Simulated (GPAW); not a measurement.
# Work function of 1T-PdS2 monolayer at several levels, part 2 of 2

Wanted: work functions and dipole of 1T-PdS2 monolayer, with the cost of each level. Where a layer proves gapped, the work function hangs on where the smearing puts the Fermi level, and the band edges take its place.

GPAW 26.7.0; GPAW, PAW setups; layer in a repeated cell with vacuum, relaxation of atoms and in-plane cell (the session's first sound run).

So far, upper work function (eV): step 3 (plane waves, PBE) 5.73; step 4 (GPAW, PAW setups) 5.98; step 5 (LDA) 5.95; step 6 (RPBE) 5.64.

**7. Self-consistent run: xc = "vdW-DF2"**

Level of this step: GPAW, PAW setups; slab in vacuum (GPAW).

The same geometry under vdW-DF2, to see how far the functional moves the levels against the vacuum (the van der Waals functionals take revPBE setups).

File run.py:

```python
import json
import numpy as np
from ase import Atoms
from gpaw import GPAW, PW

slab = Atoms(
    ['S', 'Pd', 'S'],
    positions=[
        [1.77683, 1.02586, 9.00000],
        [-0.00000, -0.00000, 10.24574],
        [-0.00000, 2.05171, 11.49148]],
    cell=[[3.55367, 0.0, 0.0], [-1.77683, 3.07757, 0.0], [0.0, 0.0, 20.4915]],
    pbc=[True, True, False])

slab.calc = GPAW(mode=PW(400), xc='vdW-DF2', kpts={'size': (9, 9, 1), 'gamma': True},
                 occupations={'name': 'fermi-dirac', 'width': 0.05}, nbands='160%',
                 convergence={'density': 1e-05}, maxiter=200,
                 poissonsolver={'dipolelayer': 'xy'},
                 symmetry={'tolerance': 1e-3}, txt='slab.txt')
result = {}
energy = slab.get_potential_energy()
fermi = slab.calc.get_fermi_level()
v = slab.calc.get_electrostatic_potential().mean((0, 1)) - fermi
n = slab.calc.get_pseudo_density().mean((0, 1))
L = slab.cell[2, 2]
z = np.arange(len(v)) * L / len(v)
low, high = slab.positions[:, 2].min(), slab.positions[:, 2].max()
below, above = np.interp([low - 6.8, high + 6.8], z, v)
slopes = [np.interp(x, z, np.gradient(v, z)) for x in (low - 6.8, high + 6.8)]
eps = np.array([[slab.calc.get_eigenvalues(k, s) for k in range(len(slab.calc.get_ibz_k_points()))]
                for s in range(slab.calc.get_number_of_spins())]) - fermi
top, bottom = eps[eps < 0].max(), eps[eps > 0].min()
dipole = slab.get_dipole_moment()[2]
print(f'energy {energy:.4f} eV, Fermi level {fermi:.4f} eV, dipole {dipole:.5f} e A')
print(f'potential 6.8 A off the faces, from the Fermi level: lower {below:.4f} eV, upper {above:.4f} eV')
print(f'slope of the potential there: lower {slopes[0]:.5f}, upper {slopes[1]:.5f} eV/A')
print(f'nearest levels on the mesh: {top:.4f} and {bottom:.4f} eV')
print('magnetic moment', round(slab.get_magnetic_moment(), 3))
result.update(energy=energy, fermi=fermi, dipole=dipole, below=below, above=above, slopes=slopes, edges=[top, bottom],
              z=z.tolist(), v=v.tolist(), n=n.tolist(), positions=slab.positions.tolist(),
              forces=slab.get_forces(apply_constraint=False).tolist(), moments=slab.get_magnetic_moments().tolist())
json.dump(result, open('result.json', 'w'))
```

On the command line:

```bash
$ OMP_NUM_THREADS=1 OPENBLAS_NUM_THREADS=1 python run.py
```

Output:

```text
energy -157.3274 eV, Fermi level -3.0822 eV, dipole -0.00017 e A
potential 6.8 A off the faces, from the Fermi level: lower 6.1459 eV, upper 6.1490 eV
slope of the potential there: lower -0.00004, upper 0.00004 eV/A
nearest levels on the mesh: -0.5979 and 0.5940 eV
magnetic moment 0.0
```

It took 74 s on 1 thread of Arm Neoverse N1, shared host; peak memory 0.35 GiB.

This step gave:

* levels nearest the Fermi level on the mesh: -0.5979, 0.5940 eV from the Fermi level
* upper work function: 6.149 eV
* lower work function: 6.146 eV
* upper ionisation energy: 6.747 eV

Table of electrostatic potential energy of an electron (without an applied field's), less the Fermi level, planar mean by z:

z (Å), electrostatic potential energy of an electron (without an applied field's), less the Fermi level, planar mean (eV) and a bar from the least value:
```
      0.0        6.1 ##############################
      0.5        6.1 ##############################
      1.0        6.1 ##############################
      1.5        6.1 ##############################
      2.0        6.1 ##############################
      2.5        6.1 ##############################
      3.0        6.1 ##############################
      3.5        6.1 ##############################
      4.0        6.1 ##############################
      4.5        6.1 ##############################
      5.0        6.1 ##############################
      5.5        6.1 ##############################
      6.0        6.1 ##############################
      6.5        6.1 ##############################
      7.0        6.0 ##############################
      7.5        5.7 #############################
      8.0        4.1 ###########################
      8.5       -2.4 ##################
      9.0      -14.4 
      9.5       -7.3 ##########
     10.0      -11.8 ####
     10.5      -11.6 ####
     11.0       -7.4 ##########
     11.5      -14.4 
     12.0       -2.2 ##################
     12.5        4.2 ###########################
     13.0        5.7 #############################
     13.5        6.0 ##############################
     14.0        6.1 ##############################
     14.5        6.1 ##############################
     15.0        6.1 ##############################
     15.5        6.1 ##############################
     16.0        6.1 ##############################
     16.5        6.1 ##############################
     17.0        6.1 ##############################
     17.5        6.1 ##############################
     18.0        6.1 ##############################
     18.5        6.1 ##############################
     19.0        6.1 ##############################
     19.5        6.1 ##############################
     20.0        6.1 ##############################
```

The highest filled level lies 0.598 eV under the Fermi level, so the ionisation energy from the upper face is 6.149 + 0.598 = 6.747 eV, against 6.352 eV in the base run.

**8. Self-consistent run: xc = "revPBE"**

The same geometry under revPBE, to see how far the functional moves the levels against the vacuum.

Changes to run.py since step 7:

```diff
@@ -14,3 +14,3 @@
 
-slab.calc = GPAW(mode=PW(400), xc='vdW-DF2', kpts={'size': (9, 9, 1), 'gamma': True},
+slab.calc = GPAW(mode=PW(400), xc='revPBE', kpts={'size': (9, 9, 1), 'gamma': True},
                  occupations={'name': 'fermi-dirac', 'width': 0.05}, nbands='160%',
```

Output:

```text
energy -11.4487 eV, Fermi level -2.6612 eV, dipole -0.00017 e A
potential 6.8 A off the faces, from the Fermi level: lower 5.6308 eV, upper 5.6339 eV
slope of the potential there: lower -0.00003, upper 0.00003 eV/A
nearest levels on the mesh: -0.6355 and 0.6202 eV
magnetic moment 0.0
```

Wall time 56 s (1 thread); peak memory 0.19 GiB.

Numbers from this step:

| Quantity | Value |
| --- | --- |
| levels nearest the Fermi level on the mesh | -0.6355, 0.6202 eV from the Fermi level |
| upper work function | 5.634 eV |
| lower work function | 5.631 eV |
| upper ionisation energy | 6.269 eV |

The highest filled level lies 0.636 eV under the Fermi level, so the ionisation energy from the upper face is 5.634 + 0.636 = 6.269 eV, against 6.352 eV in the base run.

**9. Real-space grid: mode = "fd"**

A real-space grid is a second complete basis, so it checks the plane-wave result.

Changes to run.py since step 8:

```diff
@@ -3,3 +3,3 @@
 from ase import Atoms
-from gpaw import GPAW, PW
+from gpaw import GPAW
 
@@ -14,3 +14,3 @@
 
-slab.calc = GPAW(mode=PW(400), xc='revPBE', kpts={'size': (9, 9, 1), 'gamma': True},
+slab.calc = GPAW(mode='fd', h=0.18, xc='PBE', kpts={'size': (9, 9, 1), 'gamma': True},
                  occupations={'name': 'fermi-dirac', 'width': 0.05}, nbands='160%',
```

Output:

```text
energy -12.4994 eV, Fermi level -5.7283 eV, dipole -0.00017 e A
potential 6.8 A off the faces, from the Fermi level: lower 5.7268 eV, upper 5.7299 eV
slope of the potential there: lower -0.00000, upper 0.00000 eV/A
nearest levels on the mesh: -0.6201 and 0.6062 eV
magnetic moment 0.0
```

Run time: 2.4 min. Hardware: 1 thread; peak memory 0.38 GiB.

Numbers from this step:

```
dipole along the normal                    : -1.69e-4 e·Å
levels nearest the Fermi level on the mesh : -0.6201, 0.6062 eV from the Fermi level
upper work function                        : 5.730 eV
lower work function                        : 5.727 eV
upper ionisation energy                    : 6.350 eV
```

The electrostatic potential energy of an electron (without an applied field's), less the Fermi level, planar mean by z:

```csv
z (Å),"electrostatic potential energy of an electron (without an applied field's), less the Fermi level, planar mean (eV)"
0,5.73
1,5.73
2,5.73
3,5.73
4,5.73
5,5.73
6,5.72
7,5.64
8,3.85
9,-14.5
10,-11.7
11,-7.43
12,-2.34
13,5.34
14,5.71
15,5.73
16,5.73
17,5.73
18,5.73
19,5.73
20,5.73
```

The highest filled level lies 0.620 eV under the Fermi level, so the ionisation energy from the upper face is 5.730 + 0.620 = 6.350 eV, against 6.352 eV in the base run.

**10. Atomic orbitals: mode = "lcao"**

Atom-centred orbitals end a few angstrom from the surface, which tests how much the density's tail matters.

Changes to run.py since step 9:

```diff
@@ -14,4 +14,4 @@
 
-slab.calc = GPAW(mode='fd', h=0.18, xc='PBE', kpts={'size': (9, 9, 1), 'gamma': True},
-                 occupations={'name': 'fermi-dirac', 'width': 0.05}, nbands='160%',
+slab.calc = GPAW(mode='lcao', basis='dzp', h=0.18, xc='PBE', kpts={'size': (9, 9, 1), 'gamma': True},
+                 occupations={'name': 'fermi-dirac', 'width': 0.05}, nbands='120%',
                  convergence={'density': 1e-05}, maxiter=200,
```

Output:

```text
energy -11.3737 eV, Fermi level -5.7925 eV, dipole -0.00017 e A
potential 6.8 A off the faces, from the Fermi level: lower 5.7909 eV, upper 5.7940 eV
slope of the potential there: lower 0.00000, upper 0.00000 eV/A
nearest levels on the mesh: -0.5600 and 0.5623 eV
magnetic moment 0.0
```

Elapsed: 91 s, on 1 thread; peak memory 0.25 GiB.

This step gave:

```yaml
dipole_along_the_normal: -1.70e-4 e·Å
levels_nearest_the_fermi_level_on_the_mesh: -0.5600, 0.5623 eV from the Fermi level
upper_work_function: 5.794 eV
lower_work_function: 5.791 eV
upper_ionisation_energy: 6.354 eV
```

The highest filled level lies 0.560 eV under the Fermi level, so the ionisation energy from the upper face is 5.794 + 0.560 = 6.354 eV, against 6.352 eV in the base run.

**11. The ladder**

Times are for 1 thread of Arm Neoverse N1, shared host. The runs compared:

```csv
no.,run,upper ionisation energy (eV),time,memory (GiB)
1,pw,6.352,56 s,0.2
2,optPBE vdW,6.580,80 s,0.35
3,LDA,6.545,55 s,0.19
4,RPBE,6.279,57 s,0.2
5,vdW DF2,6.747,74 s,0.35
6,revPBE,6.269,56 s,0.19
7,fd,6.350,2.4 min,0.38
8,lcao,6.354,91 s,0.25
```

**12. Side by side**

Results and costs are gathered.

This step: comparison of work functions, dipole and cost (GPAW 26.7.0).

Ladder, by row:

```
      step  code  work function, upper (eV)  work function, lower (eV)  dipole (e Å)  wall time (s)  peak memory (GiB)  threads
        pw  GPAW                       5.73                      5.727      -1.68e-4          56.03                0.2        1
optPBE-vdW  GPAW                      5.975                      5.972      -1.68e-4          79.85               0.35        1
       LDA  GPAW                      5.953                       5.95      -1.68e-4          55.23               0.19        1
      RPBE  GPAW                      5.642                      5.639      -1.68e-4          56.96                0.2        1
   vdW-DF2  GPAW                      6.149                      6.146      -1.68e-4          74.11               0.35        1
    revPBE  GPAW                      5.634                      5.631      -1.68e-4          56.47               0.19        1
        fd  GPAW                       5.73                      5.727      -1.69e-4          145.2               0.38        1
      lcao  GPAW                      5.794                      5.791      -1.70e-4          90.63               0.25        1
```

**13. Outcome**

```json
{
 "work function, both faces (Fermi level placed in the gap by the smearing)": "5.73 eV",
 "ionisation energy from the upper face (highest filled level on the mesh)": "6.35 eV",
 "electron affinity from the upper face (lowest empty Kohn-Sham level on the mesh)": "5.12 eV",
 "dipole along the normal": "-1.7e-4 e Å"
}
```

What this shows: With plane waves and PBE the ionisation energy from the upper face is 6.35 eV and the Kohn-Sham electron affinity 5.12 eV. The levels nearest the Fermi level on the mesh lie 1.23 eV apart, so the slab is gapped there: the smearing puts the Fermi level inside the gap, and from either face the ionisation energy is the work function plus 0.62 eV. Both are Kohn-Sham levels on the mesh, and semilocal gaps are too small, so the affinity tends to come out too large and the ionisation energy too small. Work functions of a gapped slab move with the place of the Fermi level in the gap; over the runs without a planted fault the highest filled level on the mesh lies 6.27 (revPBE) to 6.75 eV (vdW-DF2) under the upper vacuum level. The layer's cell and atoms come from the relaxation; spin-orbit coupling and temperature are left out.

[Logs are printed without paths, hosts, clocks, repeated set-up lines and the standing remarks that a program may print on its own settings, such as how far it seeks lower states.]

[Hosts, paths, dates, database ids (printed as entryN), source tags and the programs' standing remarks are cut or masked in the printed files.]
